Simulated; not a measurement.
## What GeH2 (model cell, started as CdI2 type) distorts into

Aim: this structure of GeH2 (model cell, started as CdI2 type) is to be tested for unstable modes, and one is followed downhill.

Calculated with an electronic-structure code; DFT PBEsol, scalar-relativistic, plane waves, PAW.

The structure was built from a prototype and need not be the compound's stable phase.

## Step 1: Starting point

It takes space group P-3m1 (No. 164, trigonal). Conventional cell: a = 3.264 Å, b = 3.264 Å, c = 2.887 Å, α = 90.00°, β = 90.00°, γ = 120.00°. Ge has 6 H at 1.99 Å nearest. H has 3 Ge at 1.99 Å nearest. Farther neighbours are not listed.

As a file:

```cif
data_structure
_symmetry_space_group_name_H-M 'P-3m1'
_symmetry_Int_Tables_number 164
_cell_length_a 3.2637
_cell_length_b 3.2637
_cell_length_c 2.8875
_cell_angle_alpha 90.000
_cell_angle_beta 90.000
_cell_angle_gamma 120.000
_cell_volume 26.64
loop_
_atom_site_label
_atom_site_type_symbol
_atom_site_symmetry_multiplicity
_atom_site_Wyckoff_symbol
_atom_site_fract_x
_atom_site_fract_y
_atom_site_fract_z
_atom_site_occupancy
Ge1 Ge 1 a 0.00000 0.00000 0.00000 1
H1 H 2 d 0.33333 0.66667 0.22213 1
```

## Step 2: Response at finite wavevector

The cell comes from relaxations at this level that are not shown. Stability and thermal properties need the whole zone. Linear response on a 3×3×4 q mesh gives force constants as far as a supercell of that size would.

File input.yaml:

```yaml
crystal:
  lattice:
    - [3.2636993612, 0.0, 0.0]
    - [-1.6318496806, 2.8264465571, 0.0]
    - [0.0, 0.0, 2.887496109]
  atoms:
    - { symbol: Ge, position: [0.0, 0.0, 0.0] }
    - { symbol: H, position: [0.3333333333, 0.6666666667, 0.2221277422] }
    - { symbol: H, position: [0.6666666667, 0.3333333333, 0.7778722578] }
kpoints:
  mp_grid: { grid: [12, 12, 16] }
hamiltonian:
  xc: pbesol
scf:
  occupations: { method: methfessel_paxton, width: 0.15 }
output:
  eigenvalues: true
phonons:
  method: dfpt
  qmesh: [3, 3, 4]
  temperatures: { t_max: 1000, t_step: 50 }
  qpath:
    path:
      - [[0.0, 0.0, 0.0], [0.5, 0.0, 0.0], [0.33333333, 0.33333333, 0.0], [0.0, 0.0, 0.0], [0.0, 0.0, 0.5], [0.5, 0.0, 0.5], [0.33333333, 0.33333333, 0.5], [0.0, 0.0, 0.5]]
      - [[0.5, 0.0, 0.5], [0.5, 0.0, 0.0]]
      - [[0.33333333, 0.33333333, 0.5], [0.33333333, 0.33333333, 0.0]]
    npoints: 10
```

The run is started by

```sh
$ dft run input.yaml --threads 4 --pin off --max-ram 7168MiB --backend cpu --events-out ev --progress --plain --runs-dir out
```

Numbers of over 12 decimals in the logs are rounded to 6 here.

Log:

```text
Warning: phonons: the dynamical matrix that this run interpolates holds no multipole term above the dipole-dipole one, and a site of this crystal is no centre of inversion, so its interpolated transverse optical and acoustic branches and sound speeds can stay off near Gamma, and the density of states and the thermodynamics with them. What a run solves at a wave vector of phonons.qpoints, Gamma apart, where the deck admits one, is free of this, and under fd what a larger phonons.supercell samples
Engine: dft, aarch64-unknown-linux-gnu
Pseudopotentials: kind: paw
Pseudopotential: Ge, paw, valence charge 14, recommended cutoff 420 eV (normal), Ge.paw
Pseudopotential: H, paw, valence charge 1, recommended cutoff 420 eV (normal), H.paw
Functional definition: PBEsol
  exchange = pbesol_x
  correlation = pbesol_c
Crystal: 3 atoms, lattice volume = 26.636 Å³
Basis set: ecut = 420 eV, 525 PW (Γ), exchange–correlation on 48×48×40 points (8 copies of the dense FFT grid, shifted against one another)
Bands: 12, of which v1, the nominal top of the filled ones, is band 8 counted from 1 (7 counted from 0)
Symmetry: 12 space group operations
k-points: 255 of 2304
Non-local potential: Ge, projectors of the file, l = 0: 2, l = 1: 2, l = 2: 3, l = 3: 1
Non-local potential: H, projectors of the file, l = 0: 2, l = 1: 1
PAW form: soft (Blöchl's): semilocal exchange-correlation on the pseudo side does not see the compensation charge
PAW frozen core: Ge, regenerated for the run's functional, and the local potential with it (the file was generated under x = pbe(κ = 0.804, μ = 0.219515), c = pbe(β = 0.066725))
PAW one-centre angular grid: Ge, 590 points (default); XC on 64 Gauss nodes
PAW one-centre angular grid: H, 110 points (default); XC on 64 Gauss nodes
Initial density: superposition of atomic densities (neutral atoms: chi_scale 0, normalization atom), corrected by the library's trained network
Initial wavefunctions: pseudopotential atomic-orbital guess
Functional: x = pbesol(κ = 0.804, μ = 0.123457), c = pbesol(β = 0.046)
SCF iter   1: F=—  HF=-4283.290627 eV  |F-HF|=—  |Δ(HF+E_count)|=         —  Δρ=3.81e-3  dr2=1.68e-3  ethr=1.77e-3  ⟨swp⟩=4.8  Hψ=15362  notcnv=0
preconditioner: auto → none  [metal: Δε(μ)=0.025 eV  Ē_g=23.492 eV  σ=0.150 eV  W_gap=0.14  n_scr=8 (ndim 8)  ℏωp=28.8 eV  f_vac=0.000  D(μ)=0.40/eV (n_scr^D=0)  sad-step TF]
SCF iter   2: F=—  HF=-4283.289962 eV  |F-HF|=—  |Δ(HF+E_count)|=   6.65e-4  S|Δr|=    0.00e0  Δρ=1.89e-3  dr2=4.29e-4  ethr=1.05e-5  ⟨swp⟩=2.1  Hψ=6936  notcnv=0
SCF iter   3: F=—  HF=-4283.289941 eV  |F-HF|=—  |Δ(HF+E_count)|=   2.11e-5  S|Δr|=    0.00e0  Δρ=3.93e-4  dr2=2.46e-5  ethr=2.68e-6  ⟨swp⟩=1.0  Hψ=3022  notcnv=0
SCF iter   4: F=—  HF=-4283.289936 eV  |F-HF|=—  |Δ(HF+E_count)|=   5.19e-6  S|Δr|=    0.00e0  Δρ=7.21e-5  dr2=8.45e-7  ethr=1.54e-7  ⟨swp⟩=2.0  Hψ=4991  notcnv=0
SCF iter   5: F=—  HF=-4283.289936 eV  |F-HF|=—  |Δ(HF+E_count)|=   3.95e-7  S|Δr|=    0.00e0  Δρ=1.28e-5  dr2=1.57e-8  ethr=5.28e-9  ⟨swp⟩=2.0  Hψ=5020  notcnv=0
SCF iter   6: F=—  HF=-4283.289936 eV  |F-HF|=—  |Δ(HF+E_count)|=   5.80e-8  S|Δr|=    0.00e0  Δρ=2.22e-6  dr2=1.21e-9  ethr=9.80e-11  ⟨swp⟩=2.0  Hψ=5052  notcnv=0
SCF iter   7: F=—  HF=-4283.289936 eV  |F-HF|=—  |Δ(HF+E_count)|=  6.18e-11  S|Δr|=    0.00e0  Δρ=5.06e-7  dr2=4.29e-11  ethr=7.59e-12  ⟨swp⟩=2.1  Hψ=3750  notcnv=0
SCF iter   8: F=-4283.289936 eV  HF=-4283.289936 eV  |F-HF|=1.82e-12  |Δ(HF+E_count)|=  1.46e-11  S|Δr|=    0.00e0  Δρ=2.89e-8  dr2=1.86e-13  ethr=1.00e-12  ⟨swp⟩=5.3  Hψ=11389  notcnv=0
SCF 1 converged in 8 iterations: F = -4283.289936 eV  dr2 = 1.86e-13
  greatest PAW one-centre occupation: 0.998 electrons in one spin orbital (limit 2), on the Ge atom at site 0 (counted from 0), in its partial waves of l = 2
Initial density: read from a saved state, or passed on in memory by an earlier SCF of this step, an earlier step, the calling program or the single point that the run made first
iter 1 solved again at ethr=1.63e-8 eV; its pass at ethr=3.10e-3 eV (dr2=2.61e-6 eV) is discarded
SCF iter   1: F=—  HF=-4283.289936 eV  |F-HF|=—  |Δ(HF+E_count)|=         —  Δρ=1.05e-7  dr2=1.81e-12  ethr=1.63e-8  ⟨swp⟩=3.0  Hψ=23671  notcnv=0
eigensolver tolerance schedule: the retry pair's looser diagonalisation over-reported the residual by 1442541.75 of it (diagonalisation noise at an unbounded share of the residual, at the tolerance the schedule requests for it); recorded, not acted on — ethr = c·dr2/N_el stays at c = 1.0e-1
preconditioner: auto → none  [metal: Δε(μ)=0.052 eV  Ē_g=23.538 eV  σ=0.150 eV  W_gap=0.28  n_scr=8 (ndim 8)  ℏωp=28.8 eV  f_vac=0.000  D(μ)=0.38/eV (n_scr^D=0)]
SCF iter   2: F=—  HF=-4283.289936 eV  |F-HF|=—  |Δ(HF+E_count)|=   8.33e-8  S|Δr|=    0.00e0  Δρ=7.04e-8  dr2=1.11e-12  ethr=1.00e-12  ⟨swp⟩=4.3  Hψ=11764  notcnv=0
SCF iter   3: F=-4283.289936 eV  HF=-4283.289936 eV  |F-HF|=3.64e-12  |Δ(HF+E_count)|=    0.00e0  S|Δr|=    0.00e0  Δρ=3.90e-8  dr2=3.55e-13  ethr=1.00e-12  ⟨swp⟩=1.0  Hψ=7152  notcnv=0
SCF 2 converged in 3 iterations: F = -4283.289936 eV  dr2 = 3.55e-13
phonons: the bands overlap, so this run is a metal and interpolates without the dipole-dipole term. If the crystal is really an insulator or semiconductor, its LO-TO splitting is missing
NSCF: frozen V_eff on 255 k-points
NSCF: frozen V_eff on 632 k-points
DFPT response loops at q = (0, 0, 0) (fractional): preconditioner auto → Kerker (q_TF=auto, 2.506 Å⁻¹) (partly filled bands, converged f_vac=0.000); β = 1.00, the filter's whole step (`scf.mixing.beta` (0.50) is not read by the response loops under this deck's `scf.mixing.preconditioner`; to damp them name `kerker` or `kerker_dos`, under which they read `scf.mixing.beta`, and type it under 1.00, their step now; both keys bind the ground state too); Broyden in place of MSR1
NSCF: frozen V_eff on 2496 k-points
DFPT response loops at q = (0, 0, 0.25) (fractional): mixed as the last ones told, above
NSCF: frozen V_eff on 1264 k-points
DFPT response loops at q = (0, 0, -0.5) (fractional): mixed as the last ones told, above
NSCF: frozen V_eff on 2496 k-points
DFPT response loops at q = (0, 0.333333, 0) (fractional): mixed as the last ones told, above
NSCF: frozen V_eff on 2496 k-points
DFPT response loops at q = (0, 0.333333, 0.25) (fractional): mixed as the last ones told, above
NSCF: frozen V_eff on 2496 k-points
DFPT response loops at q = (0, 0.333333, -0.5) (fractional): mixed as the last ones told, above
NSCF: frozen V_eff on 2496 k-points
DFPT response loops at q = (0, 0.333333, -0.25) (fractional): mixed as the last ones told, above
NSCF: frozen V_eff on 2328 k-points
DFPT response loops at q = (0.333333, 0.333333, 0) (fractional): mixed as the last ones told, above
NSCF: frozen V_eff on 4608 k-points
DFPT response loops at q = (0.333333, 0.333333, 0.25) (fractional): mixed as the last ones told, above
NSCF: frozen V_eff on 2328 k-points
DFPT response loops at q = (0.333333, 0.333333, -0.5) (fractional): mixed as the last ones told, above
SCF converged after 8 iterations
Stability not checked: this state was not tested for a lower state beside it, because cold or Methfessel-Paxton smearing, or corrected tetrahedra, fill the levels in a way that the test cannot read (fill_not_monotonic; see scf.lower_state_search)
Free energy (F): -4283.289936 eV
Harris-Foulkes:  -4283.289936 eV  (|F-HF|=1.82e-12)
Internal energy: -4283.290214 eV  (E = F + TS)
E sigma→0 (E₀):  -4283.290005 eV
Entropy (-TS):   0.000279 eV (0.093 meV/atom)
Fermi energy:    7.956976 eV
--- Per-component energies (eV) ---
  E_band       = -151.878483
  E_kinetic    = 136.511624
  E_local      = -2346.587014  (includes V_loc(G=0)·N_el)
  E_nonlocal   = 419.670836
  E_hartree    = 1016.965019
  E_xc         = -92.493868
  E_vxc        = -87.483150  (∫ρ·V_xc dr)
  E_paw        = -1976.536777  (= ΣΔE_a)
  E_vpaw       = -307.919288  (= ΣTr[D̂ρ^β])
  E_aug_tail   = -0.001551  (compensation charges beyond the density's cutoff)
  E_ewald      = -1441.736420
  E_core_change = 0.917936  (= ΣΔE_core)
  E_smearing   = 0.000279  (= −TS)
  E_closure    = 0.000000  (closes the sum)
  Σ components = -4283.289936   (vs F -4283.289936, Δ=0.00e0)
--- Band table (eV; the first three rows and the last of 255) ---
  k-point 0: bands = [... 4 lower, -16.6360, -5.3447, 8.0037, 12.1042, 12.1042, 12.1877, 15.1904, 16.3476]
  k-point 1: bands = [... 4 lower, -16.6375, -5.2817, 7.7576, 12.1626, 12.1626, 12.2219, 14.3098, 17.2980]
  k-point 2: bands = [... 4 lower, -16.6417, -5.0936, 7.0437, 12.3125, 12.3349, 12.3349, 13.5286, 17.4823]
  k-point 254: bands = [... 4 lower, -16.5968, 2.9055, 3.4293, 3.4293, 6.1384, 9.8960, 9.8960, 21.1261]
--- Phonons (Γ-DFPT): 4 representative perturbations + reference (Σ response iterations 15) ---
  ASR residual: 1.504e-5 → 0.000e0 eV/Å²; symmetrization residual: 6.180e-7 eV/Å²
  ASR residual per site (eV/Å²): 1.50e-5 7.21e-7 7.21e-7
  Γ frequencies (cm⁻¹): -523.45 -523.45 0.00 0.00 0.00 531.77 929.71 929.71 931.17
--- Phonons (arbitrary-q DFPT): 10 irreducible q on the 3×3×4 mesh ---
  q = [0.0000, 0.0000, 0.0000] (star 1, of the zone-centre solve; hermiticity 5.84e-7, symmetrization 2.92e-12): -523.45 -523.45 0.00 0.00 0.00 531.77 929.71 929.71 931.17
  q = [0.0000, 0.0000, 0.2500] (star 2, 4 solved perturbations in 3488 linear systems a pass and spin channel, the states on 1248 of 2304 k-point pairs; hermiticity 1.65e-7, symmetrization 6.59e-12): -356.19 -356.19 83.13 83.13 88.45 644.47 890.18 899.87 899.87
  q = [0.0000, 0.0000, -0.5000] (star 1, 4 solved perturbations in 1774 linear systems a pass and spin channel, the states on 632 of 2304 k-point pairs; hermiticity 1.48e-5, symmetrization 7.40e-6): -256.25 -256.25 135.34 163.12 163.12 752.40 802.20 802.20 843.56
  q = [0.0000, 0.3333, 0.0000] (star 6, 6 solved perturbations on 1248 of 2304 k-point pairs; hermiticity 9.92e-8, symmetrization 2.15e-12): -90.73 25.17 124.24 381.37 424.21 516.27 719.43 839.50 895.60
  q = [0.0000, 0.3333, 0.2500] (star 6, 6 solved perturbations on 1248 of 2304 k-point pairs; hermiticity 1.31e-7, symmetrization 4.90e-12): -120.07 -117.33 107.69 280.32 400.20 530.01 771.96 823.57 895.93
  q = [0.0000, 0.3333, -0.5000] (star 6, 6 solved perturbations on 1248 of 2304 k-point pairs; hermiticity 1.04e-7, symmetrization 9.20e-13): -107.75 -96.60 142.35 368.94 423.50 476.86 760.33 814.95 880.65
  q = [0.0000, 0.3333, -0.2500] (star 6, 6 solved perturbations on 1248 of 2304 k-point pairs; hermiticity 8.19e-8, symmetrization 5.19e-12): -92.51 -89.57 136.86 256.17 467.07 517.60 774.36 814.06 871.84
  q = [0.3333, 0.3333, 0.0000] (star 2, 4 solved perturbations in 3152 linear systems a pass and spin channel, the states on 1164 of 2304 k-point pairs; hermiticity 7.95e-8, symmetrization 2.90e-8): -731.24 31.02 111.13 111.13 479.41 479.41 745.91 797.52 797.52
  q = [0.3333, 0.3333, 0.2500] (star 4, 4 solved perturbations in 6208 linear systems a pass and spin channel, the states on 2304 of 2304 k-point pairs; hermiticity 5.44e-8, symmetrization 3.64e-8): -455.95 27.38 27.38 100.79 387.27 387.27 690.69 842.85 842.85
  q = [0.3333, 0.3333, -0.5000] (star 2, 4 solved perturbations in 3152 linear systems a pass and spin channel, the states on 1164 of 2304 k-point pairs; hermiticity 4.32e-6, symmetrization 2.16e-6): -307.26 -193.63 -193.63 202.06 258.23 258.23 545.48 838.00 838.00
  sum rule: each row above includes the acoustic sum rule's correction from the zone centre's row sums; it moved no ω² by more than (0.44 cm⁻¹)²
  mesh force constants: q→R imaginary residual 0.00e0; ASR residual 1.504e-5 → 0.000e0 eV/Å²; symmetrization residual 3.997e-15 eV/Å²
  interpolated dispersion: 93 rows × 9 modes
  density of states and harmonic sums: on the 24×24×24 q-mesh, interpolated from the force constants of a 3×3×4 supercell (no non-analytic term)
  largest difference from the sums on the solved wave vectors: F 5.67e-3 eV, S 1.60e-5 and C_V 7.88e-6 eV/K
  zero-point energy: 0.227906 eV/cell   skipped modes (ω ≤ 0): 2364, of them read as no rigid motion or as one in doubt: 2361 (1.781e0 modes/cell left out, lowest -731.24 cm⁻¹)   left out of the sums: 1.98e-1 of the cell's modes: C_V's classical limit lies that fraction below 3 k_B per atom; for a crystal, a wire or a layer, F and S can be off by more, and a phonons.interpolated_qmesh denser along its periods is the remedy for the sampling
```

Wall time 4.2 min (4 threads of Arm Neoverse V2, shared host); peak memory 1.9 GiB.

Numbers from this step:

* volume per atom: 8.879 Å³
* gap on the k-mesh: 0 eV
* sum-rule residual before enforcement: 1.50e-5 eV/Å²
* lowest frequency on the path: -731.2 cm⁻¹
* point group: -3m
* highest frequency on the path or at a solved wavevector: 936.7 cm⁻¹
* highest optical mode at the zone centre (no LO-TO term): 931.2 cm⁻¹
* lowest optical zone-centre mode: -523.5 cm⁻¹
* lowest mode on the q mesh (acoustic modes at Γ apart): -731.2 cm⁻¹

Frequencies (cm⁻¹) solved at each irreducible wavevector; negative means imaginary. Frequencies by wavevector, by row:

```
q in reciprocal lattice units  star  mode 1  mode 2  mode 3  mode 4  mode 5  mode 6  mode 7  mode 8  mode 9
                        0 0 0     1  -523.5  -523.5       0       0       0   531.8   929.7   929.7   931.2
                     0 0 0.25     2  -356.2  -356.2    83.1    83.1    88.5   644.5   890.2   899.9   899.9
                     0 0 -0.5     1  -256.2  -256.2   135.3   163.1   163.1   752.4   802.2   802.2   843.6
                   0 0.3333 0     6   -90.7    25.2   124.2   381.4   424.2   516.3   719.4   839.5   895.6
                0 0.3333 0.25     6  -120.1  -117.3   107.7   280.3   400.2     530     772   823.6   895.9
                0 0.3333 -0.5     6  -107.8   -96.6   142.3   368.9   423.5   476.9   760.3     815   880.6
               0 0.3333 -0.25     6   -92.5   -89.6   136.9   256.2   467.1   517.6   774.4   814.1   871.8
              0.3333 0.3333 0     2  -731.2      31   111.1   111.1   479.4   479.4   745.9   797.5   797.5
           0.3333 0.3333 0.25     4  -455.9    27.4    27.4   100.8   387.3   387.3   690.7   842.9   842.9
           0.3333 0.3333 -0.5     2  -307.3  -193.6  -193.6   202.1   258.2   258.2   545.5     838     838
```

Interpolated from a 3×3×4 q mesh. Phonon branches along the path, in cm⁻¹:

```
    point  branch 1  branch 2  branch 3  branch 4  branch 5  branch 6  branch 7  branch 8  branch 9
        Γ      -524      -524         0         0         0       532       930       930       931
  halfway      -169        44       120       215       387       566       724       901       912
        M      -270       -52        52       299       516       537       704       816       834
  halfway      -562        37        44       173       462       572       714       805       831
        K      -731        31       111       111       479       479       746       798       798
  halfway      -166        42       137       201       469       517       692       877       919
        Γ      -524      -524         0         0         0       532       930       930       931
  halfway      -356      -356        83        83        88       644       890       900       900
        A      -256      -256       135       163       163       752       802       802       844
  halfway      -128        81       127       390       404       534       803       814       871
        L      -309       -88       144       281       374       572       646       823       871
  halfway      -321      -125       118       248       294       428       601       841       849
        H      -307      -194      -194       202       258       258       546       838       838
  halfway      -136       104       121       400       406       474       764       811       886
        A      -256      -256       135       163       163       752       802       802       844
jump to L      -309       -88       144       281       374       572       646       823       871
  halfway      -222       -80        84       286       416       558       680       813       873
        M      -270       -52        52       299       516       537       704       816       834
jump to H      -307      -194      -194       202       258       258       546       838       838
  halfway      -456        27        27       101       387       387       691       843       843
        K      -731        31       111       111       479       479       746       798       798
```

The phonon branches as a text plot (rows in cm⁻¹):

```
    902 |******      **********      ****     ***   ****
    832 |    * **** * *        **********************************
    763 |  * **   ****  *       ***  **         *  *           **
    693 |   *  ***   ***       *   *   *       *  *   *****  **
    624 |            **      **     *   ***  **  *  **     **
    554 |****  **** *   *****          **  **   *   *******
    485 |    ***** *   *             **  *              ***    **
    415 |   **    * *   *            **   *    **     **     **
    346 |     *      **             * ****   *****  **      *
    276 |  *   **                  *   ********  ** ********
    207 |   *    *     *          *        ***    **       *
    137 |  ***    *******      ************   ********      *  **
     68 | *** ***** ******* ***     **         **     *****  ****
     -1 |**  *    ***    ****                *               *
    -71 |    ****    **            *  ****    *  *  *******
   -140 |   * *        *           ****   ** * ****        **
   -210 |             *           *        ** *   **  ***
   -279 |  *   *        *      ***     **   **      **   **
   -349 |       *        *    *          ***               **
   -418 | *              *   *
   -488 |**          *    * *                                *
   -557 |        *         *                                  *
   -627 |
   -696 |         ***                                          **
         Γ     M   K       Γ     A      L   H     A|L    M|H    K
```

Symmetry leaves 10 wavevectors to solve. The lowest mode among them, the acoustic zeros apart, lies at q = (0.333, 0.333, 0) and is imaginary, 731.2i cm⁻¹, so the energy falls along it.

(Continued in part 2 of 3.)

[Logs are printed without paths, hosts, clocks, repeated set-up lines and the standing remarks that a program may print on its own settings, such as how far it seeks lower states.]

[Hosts, paths, dates, database ids (printed as entryN), source tags and the programs' standing remarks are cut or masked in the printed files.]
